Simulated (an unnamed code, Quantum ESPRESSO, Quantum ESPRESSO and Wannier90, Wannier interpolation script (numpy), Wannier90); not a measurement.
**Berry curvature and Hall response of 1T MoBr2 monolayer**

Wanted: a Wannier model of 1T MoBr2 monolayer with spin–orbit coupling, checked against the run, and its Hall response.

Calculated with Quantum ESPRESSO and Wannier90; PBE, plane waves, spinors with spin–orbit coupling; Wannier interpolation.

**1. Set-up**

The cell holds 3 atoms: 1 Mo and 2 Br. Its edges and angles: a = 3.759 Å, b = 3.759 Å, c = 16.160 Å, α = 90.0°, β = 90.0°, γ = 120.0°. own sheet built from covalent radii, 13 A of vacuum; start for a relaxation. Vacuum lies along c.

 

**2. Coarse relaxation**

The built sheet is only a guess, so atoms and in-plane cell are relaxed first, cheaply: no spin–orbit coupling and a coarse mesh. The height of the cell is held.

File input.yaml:

```yaml
crystal:
  lattice:
    - [3.75928, 0.0, 0.0]
    - [-1.87964, 3.255632, 0.0]
    - [0.0, 0.0, 16.16]
  atoms:
    - { symbol: Mo, position: [0.0, 0.0, 0.5], spin: 2.0 }
    - { symbol: Br, position: [0.33333333, 0.66666667, 0.59783434] }
    - { symbol: Br, position: [0.66666667, 0.33333333, 0.40216566] }
magnetization:
  spin_polarized: true
kpoints:
  mp_grid: { grid: [5, 5, 1] }
scf:
  occupations: { method: fermi_dirac, width: 0.05 }
  max_iter: 100
  lower_state_search: "off"
hamiltonian:
  xc: pbe
  pseudopotentials: { kind: paw, paw: { folder: soft_1 } }
relax:
  adjacent_minimum: "off"
  f_tol: 0.05
  max_steps: 40
  cell: { fix: [c, alpha, beta] }
```

Run with:

```
dft run input.yaml --threads 4 --pin off --max-ram 10240MiB --backend cpu --events-out ev --progress --plain --runs-dir out
```

Numbers of over 12 decimals in the logs are rounded to 6 here.

The program printed:

```text
Engine: dft, aarch64-unknown-linux-gnu
Pseudopotentials: kind: paw
Pseudopotential: Mo, paw, valence charge 14, recommended cutoff 420 eV (normal), soft_1/Mo.paw
Pseudopotential: Br, paw, valence charge 7, recommended cutoff 420 eV (normal), soft_1/Br.paw
Functional definition: PBE
  parameter kappa = 0.804
  parameter beta = 0.066725
[...]
F+E_penalty+E_count = -10522.54858060 eV   max|allowed force component| = 5.789e-3 eV/Å   (the final SCF, on the basis selected at the relaxed cell)
  cell:  # Å, volume = 194.8946 Å³
    - [3.731761, 0, 0]
    - [-1.865881, 3.231800, 0]
    - [0, 0, 16.16]
  atoms:
    - { symbol: Mo, position: [0, 0, 0.5] }
    - { symbol: Br, position: [0.333333, 0.666667, 0.594645] }
    - { symbol: Br, position: [0.666667, 0.333333, 0.405355] }
[key lines of the parts left out:]
SCF converged after 5 iterations
Magnetization: 1.9997 μB (14.9998 up, 13.0002 down)
Free energy (F): -10522.548581 eV
Fermi energy:    1.204180 eV
P = ⅓ Tr σ = 0.0054 GPa (0.054 kbar)
```

The job ended after 3.7 s (4 threads of Arm Neoverse V2, shared host; peak memory 0.44 GiB).

Relaxation path:

```csv
step,energy less that of the first step (eV),largest force component (eV/Å),pressure (GPa),volume (Å³)
1,0.0000,0.4422,-1.06,197.78
2,0.0118,0.6010,1.22,195.08
3,-0.0324,0.0435,-0.12,195.44
4,-0.0328,0.0057,0.01,194.89
5*,-0.0327,0.0058,0.01,194.89
```

Relaxation steps marked * repeat the geometry before them on a plane-wave basis chosen anew for their cell, so energy and pressure can jump there. Relaxation step 2 was tried and not accepted.

Forces are held to the 12 operations that the run works with; a distortion that breaks them can't arise in this run.

```csv
cell as run,before,after,change
a (Å),3.759,3.732,-0.7 %
b (Å),3.759,3.732,-0.7 %
```

The atoms that moved most (Å, along periodic axes as changes of fractional coordinates times the final cell, across vacuum about the mean position):

```csv
atom,dx,dy,dz,length
Br3,0.000,0.000,0.052,0.052
Br2,0.000,0.000,-0.052,0.052
```

The relaxed structure:

```xyz
3
Lattice="3.7318 0.0000 0.0000 -1.8659 3.2318 0.0000 0.0000 0.0000 16.1600" Properties=species:S:1:pos:R:3
Mo    0.0000    0.0000    8.0800
Br    0.0000    2.1545    9.6095
Br    1.8659    1.0773    6.5505
```

**3. Relaxation**

A finer mesh and a tighter force limit carry the relaxation on; a new start also renews the basis for the changed cell.

input.yaml, the sections that differ from step 2:

```yaml
crystal:
  lattice:
    - [3.7317613087, 0.0, 0.0]
    - [-1.8658806544, 3.2318000942, 0.0]
    - [0.0, 0.0, 16.16]
  atoms:
    - { symbol: Mo, position: [0.0, 0.0, 0.5], spin: 2.0 }
    - { symbol: Br, position: [0.3333333333, 0.6666666667, 0.5946448037] }
    - { symbol: Br, position: [0.6666666667, 0.3333333333, 0.4053551963] }
kpoints:
  mp_grid: { grid: [7, 7, 1] }
relax:
  adjacent_minimum: "off"
  f_tol: 0.01
  max_steps: 60
  cell: { fix: [c, alpha, beta] }
# magnetization, scf, hamiltonian: as in step 2
```

The program printed:

```text
[...]
Crystal: 3 atoms, lattice volume = 194.895 Å³
Basis set: ecut = 420 eV, 3847 PW (Γ), exchange–correlation on 50×50×240 points (8 copies of the dense FFT grid, shifted against one another)
Bands: 19, of which v1, the nominal top of the filled ones, is band 14 counted from 1 (13 counted from 0)
Symmetry: 12 space group operations
[...]
P = ⅓ Tr σ = -0.0215 GPa (-0.215 kbar)
--- Relaxed structure (3 steps of the walk, 3 accepted, 1 SCFs on fresh bases) ---
[...]
cell:  # Å, volume = 193.4705 Å³
    - [3.718103, 2.8761788842386607e-11, 0]
    - [-1.859051, 3.219971, 0]
    - [0, 0, 16.16]
  atoms:
    - { symbol: Mo, position: [0, 0, 0.5] }
    - { symbol: Br, position: [0.333333, 0.666667, 0.595457] }
    - { symbol: Br, position: [0.666667, 0.333333, 0.404543] }
[key lines of the parts left out:]
SCF converged after 6 iterations
Magnetization: 1.9995 μB (14.9997 up, 13.0003 down)
Free energy (F): -10522.573577 eV
Fermi energy:    1.220818 eV
```

Run time: 3.7 s. Hardware: 4 threads; peak memory 0.44 GiB; 13 s of CPU time.

The steps of the relaxation:

```csv
step,energy less that of the first step (eV),largest force component (eV/Å),pressure (GPa),volume (Å³)
1,0.0000,0.0258,-0.01,194.89
2,-0.0005,0.0223,-0.07,193.90
3,-0.0006,0.0059,-0.02,193.47
4*,-0.0006,0.0058,-0.02,193.47
```

Relaxation steps marked * repeat the geometry before them on a plane-wave basis chosen anew for their cell, so energy and pressure can jump there.

Forces are held to the 12 operations that the run works with; a distortion that breaks them can't arise in this run.

```csv
cell as run,before,after,change
a (Å),3.732,3.718,-0.4 %
b (Å),3.732,3.718,-0.4 %
```

The atoms that moved most (Å, along periodic axes as changes of fractional coordinates times the final cell, across vacuum about the mean position):

```csv
atom,dx,dy,dz,length
Br3,0.000,0.000,-0.013,0.013
Br2,0.000,0.000,0.013,0.013
```

Final coordinates:

```cif
data_structure
_symmetry_space_group_name_H-M 'P 1'
_symmetry_Int_Tables_number 1
_cell_length_a 3.7181
_cell_length_b 3.7181
_cell_length_c 16.1600
_cell_angle_alpha 90.000
_cell_angle_beta 90.000
_cell_angle_gamma 120.000
_cell_volume 193.47
loop_
_atom_site_label
_atom_site_type_symbol
_atom_site_fract_x
_atom_site_fract_y
_atom_site_fract_z
_atom_site_occupancy
Mo1 Mo 0.00000 0.00000 0.50000 1
Br2 Br 0.33333 0.66667 0.59546 1
Br3 Br 0.66667 0.33333 0.40454 1
```

The relaxations use PAW potentials, the runs below norm-conserving ones.

**4. The state with spin–orbit coupling**

Without spin–orbit coupling the anomalous Hall conductivity of a collinear magnet vanishes, so the run uses two-component states. It also sets the energy scale for the windows of the Wannier step. With the coupling on, the direction of the moments lowers the symmetry and decides which components may be finite.

Starting order: parallel moments, majority spin along (0.00, 0.00, 1.00).

File scf.in:

```
&control
  calculation = 'scf', prefix = 'w', outdir = './tmp', pseudo_dir = './pseudo'
/
&system
  ibrav = 0, nat = 3, ntyp = 2
  ecutwfc = 68
  occupations = 'smearing', smearing = 'fd', degauss = 0.003675
  nbnd = 39
  noncolin = .true., lspinorb = .true.
  starting_magnetization(1) = 0.214, angle1(1) = 0.0000, angle2(1) = 0.0000
/
&electrons
  conv_thr = 1e-09, mixing_beta = 0.4, mixing_mode = 'plain', electron_maxstep = 100
/
CELL_PARAMETERS angstrom
 3.71810271 0.00000000 -0.00000000
 -1.85905135 3.21997140 0.00000000
 -0.00000000 0.00000000 16.16000000
ATOMIC_SPECIES
 Mo 1.0 Mo.upf
 Br 1.0 Br.upf
ATOMIC_POSITIONS crystal
 Mo 0.00000000 -0.00000000 0.50000000
 Br 0.33333333 0.66666667 0.59545740
 Br 0.66666667 0.33333333 0.40454260
K_POINTS automatic
 7 7 1 0 0 0
```

Run with:

```
OMP_NUM_THREADS=1 mpirun -n 4 pw.x -nk 4 -in scf.in > scf.out
```

The program printed:

```text
[excerpt: banner, timings and solver notes left out]
Program PWSCF v.7.5 starts
     bravais-lattice index     =            0
     lattice parameter (alat)  =       7.0262  a.u.
     unit-cell volume          =    1305.6036 (a.u.)^3
     number of atoms/cell      =            3
     number of atomic types    =            2
     number of electrons       =        28.00
     number of Kohn-Sham states=           39
     kinetic-energy cutoff     =      68.0000  Ry
     charge density cutoff     =     272.0000  Ry
     scf convergence threshold =      1.0E-09
     mixing beta               =       0.4000
     number of iterations used =            8  plain     mixing
     Exchange-correlation= PBE
                           (   1   4   3   4   0   0   0)
     Noncollinear calculation with spin-orbit
     celldm(1)=   7.026196  celldm(2)=   0.000000  celldm(3)=   0.000000
     celldm(4)=   0.000000  celldm(5)=   0.000000  celldm(6)=   0.000000
     crystal axes: (cart. coord. in units of alat)
               a(1) = (   1.000000   0.000000  -0.000000 )
               a(2) = (  -0.500000   0.866025   0.000000 )
               a(3) = (  -0.000000   0.000000   4.346303 )
     reciprocal axes: (cart. coord. in units 2 pi/alat)
               b(1) = (  1.000000  0.577350  0.000000 )
               b(2) = ( -0.000000  1.154701 -0.000000 )
               b(3) = (  0.000000  0.000000  0.230081 )
     PseudoPot. # 1 for Mo read from file:
     ./pseudo/Mo.upf
     Pseudo is Norm-conserving + core correction, Zval = 14.0
     Generated using ONCVPSP code by D. R. Hamann
     PseudoPot. # 2 for Br read from file:
     ./pseudo/Br.upf
     Pseudo is Norm-conserving + core correction, Zval =  7.0
     Generated using ONCVPSP code by D. R. Hamann
     atomic species   valence    mass     pseudopotential
     Mo               14.00     1.00000     Mo( 1.00)
     Br                7.00     1.00000     Br( 1.00)
     12 Sym. Ops., with inversion, found
   Cartesian axes
     site n.     atom                  positions (alat units)
         1        Mo     tau(   1) = (   0.0000000   0.0000000   2.1731514  )
         2        Br     tau(   2) = (  -0.0000000   0.5773503   2.5880381  )
         3        Br     tau(   3) = (   0.5000000   0.2886751   1.7582646  )
     number of k points=     8  Fermi-Dirac smearing, width (Ry)=  0.0037
                       cart. coord. in units 2pi/alat
        k(    1) = (   0.0000000   0.0000000   0.0000000), wk =   0.0204082
[... cut ...]
    -0.1906   0.0235   0.6823   1.1654   1.2119   2.0793   2.0867   2.1758
     2.6671   2.7168   4.8869   5.0261   5.4623   5.5682   5.8921
          k = 0.1429 0.4124 0.0000 ( 12362 PWs)   bands (ev):
   -60.5219 -59.3625 -36.1460 -35.7033 -33.9731 -33.3271 -33.0563 -32.6451
   -15.6387 -15.6101 -15.5289 -15.5055  -5.4609  -5.2664  -5.0190  -4.8722
    -4.3353  -4.2352  -4.0521  -3.9601  -3.7067  -3.5971  -3.2512  -3.1776
    -0.3497   0.4004   0.8225   0.9048   1.7831   2.1649   2.4673   2.7384
     2.7727   3.3622   5.6818   5.8575   5.9037   6.2058   6.2831
          k = 0.1429 0.5774 0.0000 ( 12366 PWs)   bands (ev):
   -60.5211 -59.3617 -36.1514 -35.7046 -33.9821 -33.3309 -33.0551 -32.6544
   -15.5639 -15.5373 -15.4554 -15.4325  -5.7992  -5.5982  -4.9941  -4.8920
    -4.2672  -4.2149  -3.9845  -3.9297  -3.8489  -3.7720  -3.4742  -3.4208
    -0.4520   0.6645   0.7123   0.8462   2.2371   2.3631   2.4610   2.9623
     3.0028   3.6498   5.4021   5.6074   5.7855   5.8797   7.3682
          k = 0.2857 0.4949 0.0000 ( 12341 PWs)   bands (ev):
   -60.5209 -59.3615 -36.1525 -35.7048 -33.9843 -33.3314 -33.0550 -32.6572
   -15.4990 -15.4862 -15.4745 -15.4611  -5.4077  -5.2412  -5.0238  -4.8706
    -4.6524  -4.5065  -4.1534  -4.0398  -3.9827  -3.8497  -3.6753  -3.5827
     0.0867   0.4232   0.7433   1.5462   1.7067   2.2697   2.3175   2.8045
     2.8584   3.4311   6.1127   6.5529   6.6579   6.8150   6.8650
     the Fermi energy is     1.2669 ev
!    total energy              =    -203.49721440 Ry
     estimated scf accuracy    <          8.9E-10 Ry
     smearing contrib. (-TS)   =      -0.00068723 Ry
     internal energy E=F+TS    =    -203.49652717 Ry
     The total energy is F=E-TS. E is the sum of the following terms:
     one-electron contribution =    -693.76775862 Ry
     hartree contribution      =     348.91885345 Ry
     xc contribution           =     -41.39628911 Ry
     ewald contribution        =     182.74866712 Ry
     total magnetization       =     0.00    -0.00     1.99 Bohr mag/cell
     absolute magnetization    =     2.04 Bohr mag/cell
     convergence has been achieved in  12 iterations
     XML data file, charge density, pseudopotentials, collected wavefunctions
     Called by init_run:
     Called by electrons:
     Called by c_bands:
     Called by *egterg:
     Called by h_psi:
     General routines
     Parallel routines
=------------------------------------------------------------------------------=
   JOB DONE.
=------------------------------------------------------------------------------=
=------------------------------------------------------------------------------=
   JOB DONE.
=------------------------------------------------------------------------------=
```

Read from the output:

- Fermi energy: 1.267 eV
- magnetization: 0, 0, 1.99 μB
- absolute magnetization: 2.04 μB

Spin moment in the sphere by atom:

```csv
atom,x (μB),y (μB),z (μB),size
Mo1,0.00,0.00,1.54,1.54
Br2,0.00,0.00,0.02,0.02
Br3,0.00,0.00,0.02,0.02
```

The run ends ferromagnetic, in the typed pattern.

**5. States along a path**

A path that lies mostly off the mesh serves as the test of the interpolation.

File bands.in:

```
&control
  calculation = 'bands', prefix = 'w', outdir = './tmp', pseudo_dir = './pseudo', verbosity = 'low'
/
&system
  ibrav = 0, nat = 3, ntyp = 2
  ecutwfc = 68
  occupations = 'smearing', smearing = 'fd', degauss = 0.003675
  nbnd = 39
  noncolin = .true., lspinorb = .true.
  starting_magnetization(1) = 0.214, angle1(1) = 0.0000, angle2(1) = 0.0000
/
&electrons
  conv_thr = 1e-09, mixing_beta = 0.4, mixing_mode = 'plain', electron_maxstep = 100, diago_full_acc = .true.
/
CELL_PARAMETERS angstrom
 3.71810271 0.00000000 -0.00000000
 -1.85905135 3.21997140 0.00000000
 -0.00000000 0.00000000 16.16000000
ATOMIC_SPECIES
 Mo 1.0 Mo.upf
 Br 1.0 Br.upf
ATOMIC_POSITIONS crystal
 Mo 0.00000000 -0.00000000 0.50000000
 Br 0.33333333 0.66666667 0.59545740
 Br 0.66666667 0.33333333 0.40454260
K_POINTS crystal_b
4
 0.00000000 0.00000000 0.00000000 10
 0.50000000 -0.00000000 0.00000000 10
 0.33333333 0.33333333 0.00000000 10
 0.00000000 0.00000000 0.00000000 10
```

Run with:

```
OMP_NUM_THREADS=1 mpirun -n 4 pw.x -nk 4 -in bands.in > bands.out
```

The program printed:

```text
[excerpt: banner, timings and solver notes left out]
[banner, memory and clock lines left out]
     bravais-lattice index     =            0
     lattice parameter (alat)  =       7.0262  a.u.
     unit-cell volume          =    1305.6036 (a.u.)^3
     number of atoms/cell      =            3
     number of atomic types    =            2
     number of electrons       =        28.00
     number of Kohn-Sham states=           39
     kinetic-energy cutoff     =      68.0000  Ry
     charge density cutoff     =     272.0000  Ry
     Exchange-correlation= PBE
[...]
2.8469   2.9753   3.4194   3.6301   4.5989   4.6744   4.9262
          k = 0.0000 0.0000 0.0000 ( 12339 PWs)   bands (ev):
   -60.5263 -59.3669 -36.1191 -35.6976 -33.9268 -33.3078 -33.0622 -32.5966
   -16.2149 -16.1717 -15.6471 -15.6276  -5.6716  -5.3810  -4.2125  -4.0235
    -3.9458  -3.7108  -3.2420  -3.2154  -2.3952  -2.3800  -2.0851  -2.0651
    -0.3095  -0.3003  -0.0125   0.9819   0.9923   1.3209   2.2832   2.4159
     2.9329   3.0245   3.2930   3.5103   4.4776   4.5599   4.8659
     XML data file, pseudopotentials, collected wavefunctions
```

**6. Non-self-consistent run**

This interface needs every point of a uniform mesh, without symmetry, and many empty states for the outer window.

File nscf.in:

```
&control
  calculation = 'nscf', prefix = 'w', outdir = './tmp', pseudo_dir = './pseudo', verbosity = 'low'
/
&system
  ibrav = 0, nat = 3, ntyp = 2
  ecutwfc = 68
  occupations = 'smearing', smearing = 'fd', degauss = 0.003675
  nbnd = 102
  noncolin = .true., lspinorb = .true.
  starting_magnetization(1) = 0.214, angle1(1) = 0.0000, angle2(1) = 0.0000
  nosym = .true., noinv = .true.
/
&electrons
  conv_thr = 1e-09, mixing_beta = 0.4, mixing_mode = 'plain', electron_maxstep = 100, diago_full_acc = .true.
/
CELL_PARAMETERS angstrom
 3.71810271 0.00000000 -0.00000000
 -1.85905135 3.21997140 0.00000000
 -0.00000000 0.00000000 16.16000000
ATOMIC_SPECIES
 Mo 1.0 Mo.upf
 Br 1.0 Br.upf
ATOMIC_POSITIONS crystal
 Mo 0.00000000 -0.00000000 0.50000000
 Br 0.33333333 0.66666667 0.59545740
 Br 0.66666667 0.33333333 0.40454260
K_POINTS crystal
16
 0.0000000000 0.0000000000 0.0000000000 0.06250000
 0.0000000000 0.2500000000 0.0000000000 0.06250000
 0.0000000000 0.5000000000 0.0000000000 0.06250000
 ... (the rest of the uniform mesh)
```

Run with:

```
OMP_NUM_THREADS=1 mpirun -n 4 pw.x -nk 4 -in nscf.in > nscf.out
```

The program printed:

```text
[excerpt: banner, timings and solver notes left out]
[banner, memory and clock lines left out]
     bravais-lattice index     =            0
     lattice parameter (alat)  =       7.0262  a.u.
     unit-cell volume          =    1305.6036 (a.u.)^3
     number of atoms/cell      =            3
     number of atomic types    =            2
     number of electrons       =        28.00
     number of Kohn-Sham states=          102
     kinetic-energy cutoff     =      68.0000  Ry
     charge density cutoff     =     272.0000  Ry
[...]
11.9236  11.9922  12.1273  12.2078  12.5794  12.6574  13.0068  13.1706
    14.1556  14.2475  14.6333  14.7466  14.8776  14.9901  15.3507  15.4794
    15.6768  15.7927  15.8433  15.9387  16.4761  16.5074  16.6171  16.6552
    16.9377  17.0235  17.7343  17.9005  18.4294  18.5737  18.6265  18.7607
    18.9792  19.0155  19.1975  19.2215  19.7954  19.8720
     the Fermi energy is     1.4169 ev
     (compare with:     1.2669 eV, computed in scf)
     XML data file, pseudopotentials, collected wavefunctions
```

**7. Overlaps, projections and spin matrices**

Overlaps between neighbouring points give spreads and the position operator; the spin matrices serve the spin current.

File pw2wan.in:

```
&inputpp
  outdir = './tmp', prefix = 'w', seedname = 'w'
  write_mmn = .true., write_amn = .true., write_spn = .true., spn_formatted = .true.
/
```

Run with:

```
OMP_NUM_THREADS=1 mpirun -n 4 pw2wannier90.x -in pw2wan.in > pw2wannier90.out
```

The program printed:

```text
[excerpt: banner, timings and solver notes left out]
[banner, memory and clock lines left out]
     Reading nscf_save data
     ./tmp/w.save/
     IMPORTANT: XC functional enforced from input :
     Exchange-correlation= PBE
                           (   1   4   3   4   0   0   0)
     Any further DFT definition will be discarded
     Please, verify this is what you really want
     Reading collected, re-writing distributed wavefunctions
      Spin CASE ( non-collinear )
  Wannier mode is: standalone
  -----------------
  *** Reading nnkp
  -----------------
[...]
0.000000    0.000000    2.173151  2  1  1    1.000000
[... cut ...]
  *** Compute  A projections
  Number of local k points =       16
  AMN calculated
  ---------------
  *** Compute  M
  ---------------
  Number of local k points =       16
  MMN calculated
  ------------------
  *** Compute  Spin
  ------------------
  Number of local k points =       16
  SPIN calculated
  *** Orbital terms are not computed
  *** SHC terms are not computed
  ----------------
  *** Write bands
  ----------------
  *** Plot info is not printed
  *** Parity info is not printed
  ------------
  *** Stop pp
  ------------
     Internal routines:
     Internal routines:
```

Hardware: 4 MPI ranks.

[end of part 1 of 3]

[Logs and program files are shortened in this print: banners, set-up blocks, solver, clock and traceback lines can be left out without a mark of their own.]

[Logs are printed without paths, hosts, clocks, repeated set-up lines and the standing remarks that a program may print on its own settings, such as how far it seeks lower states.]

[Hosts, paths, dates, database ids (printed as entryN), source tags and the programs' standing remarks are cut or masked in the printed files.]

[Where a cell is said to come from a database of computed structures, the database is the Materials Project.]

[Lattice constants of own cells that a recipe calls measured were typed without a cited source.]
